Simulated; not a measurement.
# How settings change the result for 1T-MgBr2 antidot lattice, bare edges (29 atoms), part 2 of 3

One fixed geometry of 1T-MgBr2 antidot lattice, bare edges (29 atoms) is solved on a ladder of settings. A setting counts as converged where the r.m.s. difference of forces stays under 1 % of the r.m.s. force.

Kohn-Sham DFT, PBE, PAW (set soft_2), plane waves.

The cell: 11 Mg and 18 Br. Beside vacuum, support functions can miss their usual error bounds without a warning. The main run has no spin polarisation. Sampling is at Γ alone, for a cell whose shortest periodic width is 11 Å.

So far. Step 3 (Accuracy high): Forces differ from the reference by 0.002 meV/Å r.m.s., 0.001 % of their size. Step 4 (Support functions high): Forces differ from the reference by 0.25 meV/Å r.m.s., 0.14 % of their size, well within a tolerance of 1 %; the energy by -0.63 meV/atom. It took 6.4 min and 30 cycles; the reference's time can't be set against it, since the two runs asked for unlike analyses.

### Step 5. Own harder PAW set (680 eV)

The potentials are swapped, which tests an error that a higher cutoff doesn't remove. The valence count goes from 236 to 416 electrons, so the frozen core changes too. Besides, the cutoff goes from 420 to 680 eV.

This step: Kohn-Sham DFT, PBE, PAW (dft set), plane waves.

input.yaml

```yaml
crystal:
  lattice:
    - [11.46, 0.0, 0.0]
    - [0.0, 13.23287, 0.0]
    - [0.0, 0.0, 15.0]
  atoms:
    [... the 29 atom lines of step 2 ...]
kpoints:
  mp_grid: { grid: [1, 1, 1] }
hamiltonian:
  xc: pbe
  pseudopotentials: { kind: paw, source: dft }
scf:
  occupations: { method: gaussian, width: 0.05 }
output:
  forces: true
  populations: true
  dos:
    method: { smearing: { sigma: 0.08 } }
    de: 0.1
    projected: { site_lists: { Br: [Br], Mg: [Mg] } }
  eigenvalues: true
```

Started as:

```sh
> dft run input.yaml --threads 4 --pin off --max-ram 15872MiB --backend cpu --events-out ev --progress --plain --runs-dir out
```

Numbers of over 12 decimals in the logs are rounded to 6 here.

Output:

```text
[...]
Crystal: 29 atoms, lattice volume = 2274.730 Å³
Basis set: ecut = 680 eV, 91599 PW (Γ), exchange–correlation on 200×240×256 points (8 copies of the dense FFT grid, shifted against one another)
Bands: 250, of which v1, the nominal top of the filled ones, is band 208 counted from 1 (207 counted from 0)
Symmetry: 1 space group operations
[...]
k-points: 1
[...]
iter 1 solved again at ethr=2.01e-3 eV; its pass at ethr=3.10e-3 eV (dr2=8.36e0 eV) is discarded
SCF iter   1: F=—  HF=-131664.456744 eV  |F-HF|=—  |Δ(HF+E_count)|=         —  Δρ=1.39e-2  dr2=8.22e0  ethr=2.01e-3  ⟨swp⟩=8.0  Hψ=1369  notcnv=0
[...]
SCF iter  19: F=—  HF=-131662.062239 eV  |F-HF|=—  |Δ(HF+E_count)|=   5.01e-9  Δρ=1.18e-6  dr2=1.40e-7  ethr=6.55e-11  ⟨swp⟩=2.0  Hψ=271  notcnv=0  defer=36
SCF iter  20: F=-131662.062239 eV  HF=-131662.062239 eV  |F-HF|=3.62e-8  |Δ(HF+E_count)|=   9.49e-9  Δρ=9.76e-7  dr2=8.73e-8  ethr=2.40e-11  ⟨swp⟩=19.0  Hψ=1305  notcnv=0
SCF 1 converged in 20 iterations: F = -131662.062239 eV  dr2 = 8.73e-8
[...]
SCF converged after 20 iterations
Free energy (F): -131662.062239 eV
[...]
Internal energy: -131662.025535 eV  (E = F + TS)
E sigma→0 (E₀):  -131662.043887 eV
Entropy (-TS):   -0.036704 eV (-1.266 meV/atom)
Fermi energy:    0.474429 eV
[...]
Σ components = -131662.062239   (vs F -131662.062239, Δ=0.00e0)
--- Forces (eV/Å), atoms counted from 1 ---
  atom   1  Mg    -0.02308287     0.04277795    -0.00289857
  atom   2  Br    -0.15503944     0.01987604     0.20164851
  atom   3  Br     0.08148522     0.01444862    -0.13163547
  atom   4  Mg     0.36895045     0.18267255    -0.06229890
[...]
atom  29  Br     0.14327493    -0.11235905    -0.28802263
  max |Σ_I F_I| component: 2.93e-5 eV/Å
--- Band table (eV) ---
[...]
--- Löwdin populations: 29 sites ---
  site symbol       q [e]
     0     Mg      8.5369
     1     Br     17.6461
     2     Br     17.6542
[...]
28     Br     17.6485
  spilling = 0.006192 (of n_electrons = 416.000000)
```

The job ended after 55 s (4 threads of Arm Neoverse V1, shared host; peak memory 3.8 GiB).

Keys that differ from the reference: hamiltonian.pseudopotentials.kind = "paw" and hamiltonian.pseudopotentials.source = "dft".

Forces differ from the reference by 0.53 meV/Å r.m.s., 0.29 % of their size. It took 55 s and 20 cycles; the reference's time can't be set against it, since the two runs asked for unlike analyses.

### Step 6. Isolated slab (cell lengthened by the program)

Periodic images along the normal couple through the vacuum; this run cuts them off.

This step: Kohn-Sham DFT, PBE, PAW (set soft_2), plane waves.

Changes to input.yaml since step 5:

```diff
@@ -7,2 +7,3 @@
     [... the 29 atom lines of step 2 ...]
+  periodic: [true, true, false]
 kpoints:
@@ -11,3 +12,2 @@
   xc: pbe
-  pseudopotentials: { kind: paw, source: dft }
 scf:
@@ -22 +22,4 @@
   eigenvalues: true
+  write_density: true
+  write_potential: true
+  volumetric_format: npy
```

Output:

```text
Warning: crystal.periodic: the lattice vector that does not repeat stood 0.000° off the slab's normal, 15.000 Å along it as the deck builds it. The run solves the slab on a vector along the normal, 29.917 Å long, with every atom where it was (on the deck's vector they left 11.94 Å outside them, and the widest stretch free of ions among them is 1.47 Å). [...]
crystal.periodic: the lattice vector that does not repeat stood 0.000° off the slab's normal, 15.000 Å along it as the deck builds it. The run solves the slab on a vector along the normal, 29.917 Å long, with every atom where it was (on the deck's vector they left 11.94 Å outside them, [...]
[...]
Crystal: 29 atoms, lattice volume = 4536.919 Å³
Basis set: ecut = 420 eV, 88589 PW (Γ), exchange–correlation on 160×180×400 points (8 copies of the dense FFT grid, shifted against one another)
Bands: 147, of which v1, the nominal top of the filled ones, is band 118 counted from 1 (117 counted from 0)
Symmetry: 1 space group operations
[...]
k-points: 1
[...]
SCF iter   1: F=—  HF=-71293.528993 eV  |F-HF|=—  |Δ(HF+E_count)|=         —  Δρ=1.69e-3  dr2=8.40e-1  ethr=1.77e-3  ⟨swp⟩=15.0  Hψ=922  notcnv=0  defer=10
[...]
SCF iter  18: F=—  HF=-71293.386842 eV  |F-HF|=—  |Δ(HF+E_count)|=   2.90e-8  Δρ=7.14e-7  dr2=1.17e-7  ethr=4.24e-11  ⟨swp⟩=39.0  Hψ=1738  notcnv=0
SCF iter  19: F=-71293.386842 eV  HF=-71293.386842 eV  |F-HF|=2.88e-9  |Δ(HF+E_count)|=   5.05e-9  Δρ=5.89e-7  dr2=7.92e-8  ethr=4.24e-11  ⟨swp⟩=11.0  Hψ=963  notcnv=0
SCF 1 converged in 19 iterations: F = -71293.386842 eV  dr2 = 7.92e-8
[...]
SCF converged after 19 iterations
Free energy (F): -71293.386842 eV
[...]
Internal energy: -71293.350236 eV  (E = F + TS)
E sigma→0 (E₀):  -71293.368539 eV
Entropy (-TS):   -0.036606 eV (-1.262 meV/atom)
Fermi energy:    -3.433273 eV
[...]
Σ components = -71293.386842   (vs F -71293.386842, Δ=0.00e0)
--- Forces (eV/Å), atoms counted from 1 ---
  atom   1  Mg    -0.02284833     0.04261694    -0.00249439
  atom   2  Br    -0.15430857     0.02042240     0.20184837
  atom   3  Br     0.08095287     0.01512522    -0.13267212
  atom   4  Mg     0.36964038     0.18284007    -0.06172637
[...]
atom  29  Br     0.14253523    -0.11264819    -0.28883703
  max |Σ_I F_I| component: 2.44e-5 eV/Å
--- Band table (eV) ---
[...]
° read free of the cell's end (the report's vacuum.weakly_bound_levels)
--- Löwdin populations: 29 sites ---
  site symbol       q [e]
     0     Mg      8.5936
     1     Br      7.6287
     2     Br      7.6374
[...]
28     Br      7.6308
  spilling = 0.010063 (of n_electrons = 236.000000)
```

Wall time 36 s (4 threads); peak memory 2.8 GiB.

The program notes that it set the height of the cell itself.

Forces differ from the reference by 0.23 meV/Å r.m.s., 0.13 % of their size. It took 2.1 times the reference's time (shared host, so rough).

The run gave:

| Property | Result |
| --- | --- |
| free energy | -71293.3868 eV |
| free energy per atom | -2458.3926 eV/atom |
| SCF cycles | 19 |
| r.m.s. force component | 0.1816 eV/Å |
| longest force | 0.546 eV/Å |
| Fermi energy | -3.433 eV |
| levels partly filled by over 2 per cent | 2 |
| potential 4.5 Å over the upper face | 3.44 eV |
| potential 4.5 Å under the lower face | 3.426 eV |
| spilling of the projection | 0.01006 |

Length of the force by element and coordination:

| element | coordination | atoms | mean length of the force (eV/Å) | spread | least | most |
| --- | --- | --- | --- | --- | --- | --- |
| Br | all | 18 | 0.287 | 0.106 | 0.0921 | 0.531 |
| Mg | all | 11 | 0.287 | 0.158 | 0.0484 | 0.546 |
| Mg | 4 | 6 | 0.397 | 0.11 | 0.239 | 0.546 |
| Mg | 6 | 5 | 0.154 | 0.089 | 0.0484 | 0.307 |

Löwdin charges by element and coordination (they lack the spilled electrons, 0.082 e an atom on average):

| element | coordination | atoms | mean charge (e) | spread | least | most |
| --- | --- | --- | --- | --- | --- | --- |
| Br | all | 18 | -0.627 | 0.0118 | -0.641 | -0.608 |
| Mg | all | 11 | 1.24 | 0.156 | 1.05 | 1.41 |
| Mg | 4 | 6 | 1.10 | 0.0462 | 1.05 | 1.18 |
| Mg | 6 | 5 | 1.41 | 0.0014 | 1.41 | 1.41 |

States in the cell by windows of 1 eV, zero at the Fermi level; the larger projections on atomic orbitals stand beside the total:

| from (eV) | to (eV) | total | Br p | Mg s |
| --- | --- | --- | --- | --- |
| -14 | -8 | 0.0 | 0.0 | 0.0 |
| -8 | -7 | 3.2 | 2.5 | 0.6 |
| -7 | -6 | 29.7 | 25.5 | 3.1 |
| -6 | -5 | 28.5 | 27.5 | 0.4 |
| -5 | -4 | 45.2 | 44.5 | 0.1 |
| -4 | -3 | 1.4 | 1.4 | 0.0 |
| -3 | -1 | 0.0 | 0.0 | 0.0 |
| -1 | 0 | 4.5 | 0.8 | 2.7 |
| 0 | 1 | 5.5 | 0.9 | 3.3 |
| 1 | 2 | 8.6 | 1.0 | 3.4 |
| 2 | 3 | 19.4 | 1.6 | 4.2 |

The curve was stored every 0.100 eV, coarse against its broadening of 0.08 eV, so these counts are rough.

Between -26 and -14 eV lie 36 more states.

The stored curve holds about 149 of the 236 electrons; the rest, give or take the few that broadening carries across the Fermi level, lie in deeper levels below its range.

The levels nearest the highest filled one (over half full), pooled over k-points and spins:

| level less the highest filled one (eV) | occupation |
| --- | --- |
| -4.22 | 2 |
| -4.13 | 2 |
| -4.09 | 2 |
| -3.92 | 2 |
| -0.823 | 2 |
| 0 | 1.65 |
| 0.0658 | 0.352 |
| 0.581 | 0 |
| 0.887 | 0 |
| 1.23 | 0 |
| 1.59 | 0 |
| 1.66 | 0 |

Planar average of the electrostatic potential energy along the normal, with the Fermi level as zero, after a running mean with a triangular window 4 Å wide at its base:

| height (Å) | potential energy (eV) |
| --- | --- |
| 0.0 | 3.43 |
| 0.9 | 3.43 |
| 1.6 | 3.43 |
| 2.5 | 3.42 |
| 3.4 | 3.25 |
| 4.2 | 2.22 |
| 5.1 | -0.56 |
| 6.0 | -3.95 |
| 6.7 | -5.34 |
| 7.6 | -5.90 |
| 8.5 | -5.01 |
| 9.4 | -2.53 |
| 10.2 | 0.34 |
| 11.1 | 2.73 |
| 12.0 | 3.39 |
| 12.7 | 3.43 |
| 13.6 | 3.44 |
| 14.5 | 3.44 |
| 15.3 | 3.44 |
| 16.2 | 3.44 |
| 17.1 | 3.44 |
| 17.8 | 3.44 |
| 18.7 | 3.44 |
| 19.6 | 3.44 |
| 20.3 | 3.44 |
| 21.2 | 3.44 |
| 22.1 | 3.44 |
| 23.0 | 3.43 |
| 23.8 | 3.43 |
| 24.7 | 3.43 |
| 25.6 | 3.43 |
| 26.3 | 3.43 |
| 27.2 | 3.43 |
| 28.1 | 3.43 |
| 28.9 | 3.43 |
| 29.8 | 3.43 |

### Step 7. Cutoff 350 eV

The basis is cut, and this run measures the price in accuracy. It goes from 420 to 350 eV.

input.yaml, the sections that differ from step 6:

```yaml
crystal:
  lattice:
    - [11.46, 0.0, 0.0]
    - [0.0, 13.23287, 0.0]
    - [0.0, 0.0, 15.0]
  atoms:
    [... the 29 atom lines of step 2 ...]
output:
  forces: true
  populations: intrinsic
  dos:
    method: { smearing: { sigma: 0.15 } }
    de: 0.1
    projected: { site_lists: { Br: [Br], Mg: [Mg] } }
  eigenvalues: true
basis:
  ecutwfc: "350 eV"
# kpoints, hamiltonian, scf: as in step 6
```

Output:

```text
Warning: basis.ecutwfc = 350 eV is below the records' recommended 420 eV, and the density's cutoff is lower with it unless basis.ecutrho_ratio is high enough to keep the records' density cutoff: compare with a run at a higher cutoff
[...]
Crystal: 29 atoms, lattice volume = 2274.730 Å³
Basis set: ecut = 350 eV, 33855 PW (Γ), exchange–correlation on 144×162×192 points (8 copies of the dense FFT grid, shifted against one another)
Bands: 147, of which v1, the nominal top of the filled ones, is band 118 counted from 1 (117 counted from 0)
Symmetry: 1 space group operations
[...]
k-points: 1
[...]
SCF iter   1: F=—  HF=-71293.506336 eV  |F-HF|=—  |Δ(HF+E_count)|=         —  Δρ=2.40e-3  dr2=8.43e-1  ethr=1.77e-3  ⟨swp⟩=10.0  Hψ=760  notcnv=0  defer=11
[...]
SCF iter  19: F=—  HF=-71293.353158 eV  |F-HF|=—  |Δ(HF+E_count)|=   5.31e-9  Δρ=1.05e-6  dr2=1.29e-7  ethr=4.24e-11  ⟨swp⟩=22.0  Hψ=840  notcnv=0
SCF iter  20: F=-71293.353158 eV  HF=-71293.353158 eV  |F-HF|=3.06e-8  |Δ(HF+E_count)|=   2.02e-8  Δρ=7.87e-7  dr2=6.40e-8  ethr=4.24e-11  ⟨swp⟩=5.0  Hψ=470  notcnv=0
SCF 1 converged in 20 iterations: F = -71293.353158 eV  dr2 = 6.40e-8
[...]
SCF converged after 20 iterations
Free energy (F): -71293.353158 eV
[...]
Internal energy: -71293.316539 eV  (E = F + TS)
E sigma→0 (E₀):  -71293.334849 eV
Entropy (-TS):   -0.036619 eV (-1.263 meV/atom)
Fermi energy:    -0.077574 eV
[...]
Σ components = -71293.353158   (vs F -71293.353158, Δ=0.00e0)
--- Forces (eV/Å), atoms counted from 1 ---
  atom   1  Mg    -0.02280432     0.04267545    -0.00298369
  atom   2  Br    -0.15424767     0.02053024     0.20251729
  atom   3  Br     0.08103037     0.01529376    -0.13284638
  atom   4  Mg     0.36949617     0.18306123    -0.06195043
[...]
atom  29  Br     0.14242375    -0.11283393    -0.28899665
  max |Σ_I F_I| component: 2.14e-5 eV/Å
--- Band table (eV) ---
[...]
--- intrinsic populations: 29 sites ---
  site symbol       q [e]
     0     Mg      8.5973
     1     Br      7.7324
     2     Br      7.7429
[...]
28     Br      7.7344
  spilling = 0.000000 (of n_electrons = 236.000000)
```

It took 12 s on 4 threads; peak memory 1.2 GiB; 46 s of CPU time.

The program notes that the cutoff lies under the one recommended for these potentials.

Forces differ from the reference by 0.26 meV/Å r.m.s., 0.14 % of their size, well within a tolerance of 1 %; the energy by +1.2 meV/atom.

### Step 8. Functional r2SCAN (500 eV)

The meta-GGA r2SCAN uses the kinetic energy density as well as the density and its gradient. Besides, the cutoff goes from 420 to 500 eV.

This step: Kohn-Sham DFT, r2SCAN, PAW (set soft_2), plane waves.

Changes to input.yaml since step 7:

```diff
@@ -10,3 +10,3 @@
 hamiltonian:
-  xc: pbe
+  xc: r2scan
 scf:
@@ -15,3 +15,3 @@
   forces: true
-  populations: intrinsic
+  populations: true
   dos:
@@ -21,3 +21 @@
   eigenvalues: true
-basis:
-  ecutwfc: "350 eV"
```

Output:

```text
[...]
Crystal: 29 atoms, lattice volume = 2274.730 Å³
Basis set: ecut = 500 eV, 57767 PW (Γ), exchange–correlation on 360×400×480 points (64 copies of the dense FFT grid, shifted against one another)
Bands: 147, of which v1, the nominal top of the filled ones, is band 118 counted from 1 (117 counted from 0)
Symmetry: 1 space group operations
[...]
k-points: 1
[...]
SCF iter   1: F=—  HF=-71500.418664 eV  |F-HF|=—  |Δ(HF+E_count)|=         —  Δρ=3.68e-3  dr2=1.04e0  dr2_τ=6.78e-2  ethr=1.77e-3  ⟨swp⟩=9.0  Hψ=699  notcnv=0  defer=16
[...]
SCF iter  20: F=—  HF=-71500.694872 eV  |F-HF|=—  |Δ(HF+E_count)|=   2.77e-8  Δρ=1.32e-6  dr2=1.66e-7  dr2_τ=5.08e-10  ethr=1.60e-10  ⟨swp⟩=2.0  Hψ=179  notcnv=0  defer=23
SCF iter  21: F=-71500.694872 eV  HF=-71500.694872 eV  |F-HF|=3.06e-8  |Δ(HF+E_count)|=   3.26e-8  Δρ=6.00e-7  dr2=2.72e-8  dr2_τ=1.83e-10  ethr=4.24e-11  ⟨swp⟩=23.0  Hψ=885  notcnv=0
SCF 1 converged in 21 iterations: F = -71500.694872 eV  dr2 = 2.72e-8
[...]
SCF converged after 21 iterations
Free energy (F): -71500.694872 eV
[...]
Internal energy: -71500.658270 eV  (E = F + TS)
E sigma→0 (E₀):  -71500.676571 eV
Entropy (-TS):   -0.036601 eV (-1.262 meV/atom)
Fermi energy:    0.008203 eV
[...]
Σ components = -71500.694872   (vs F -71500.694872, Δ=0.00e0)
--- Forces (eV/Å), atoms counted from 1 ---
  atom   1  Mg    -0.01344491     0.04188197    -0.00383817
  atom   2  Br    -0.15519367     0.01602726     0.06433068
  atom   3  Br     0.07341764     0.01253091     0.00470527
  atom   4  Mg     0.38284505     0.16106117    -0.06244037
[...]
atom  29  Br     0.14128602    -0.11103969    -0.15631733
  max |Σ_I F_I| component: 2.05e-5 eV/Å
--- Band table (eV) ---
[...]
--- Löwdin populations: 29 sites ---
  site symbol       q [e]
     0     Mg      8.5557
     1     Br      7.6505
     2     Br      7.6589
[...]
28     Br      7.6524
  spilling = 0.010129 (of n_electrons = 236.000000)
```

Elapsed: 87 s, on 4 threads; peak memory 5.6 GiB.

Forces differ from the reference by 64 meV/Å r.m.s., 35 % of their size. It took 87 s and 21 cycles; the reference's time can't be set against it, since the two runs asked for unlike analyses.

### Step 9. Cost against change

Differences are against the plane-wave reference (Kohn-Sham DFT, PBE, PAW (set soft_2), plane waves), whose r.m.s. force component is 0.182 eV/Å. Energies are set beside the reference only for runs with its functional, potentials and electron count. Times are for 4 threads of Arm Neoverse V1, shared host. The reference's time includes grids, which some other runs skip.

| run | Δ force, r.m.s. (meV/Å) | share of r.m.s. force (%) | Δ energy (meV/atom) | cycles | time | host memory (GiB) |
| --- | --- | --- | --- | --- | --- | --- |
| reference | - | - | - | 20 | 17 s | 1.6 |
| accuracy high | 0.002 | 0.001 | 0 | 20 | 16 s | 1.8 |
| support functions high | 0.247 | 0.136 | -0.630 | 30 | 6.4 min | 5.9 |
| own harder PAW set (680 eV) | 0.529 | 0.291 | - | 20 | 55 s | 3.8 |
| isolated slab (cell lengthened by the program) | 0.233 | 0.128 | 0.0102 | 19 | 36 s | 2.8 |
| cutoff 350 eV | 0.257 | 0.142 | 1.17 | 20 | 12 s | 1.2 |
| functional r2SCAN (500 eV) | 64.2 | 35.4 | - | 21 | 87 s | 5.6 |

(Part 2 of 3 ends here.)

[Logs are printed without paths, hosts, clocks, repeated set-up lines and the standing remarks that a program may print on its own settings, such as how far it seeks lower states.]

[Hosts, paths, dates, database ids (printed as entryN), source tags and the programs' standing remarks are cut or masked in the printed files.]
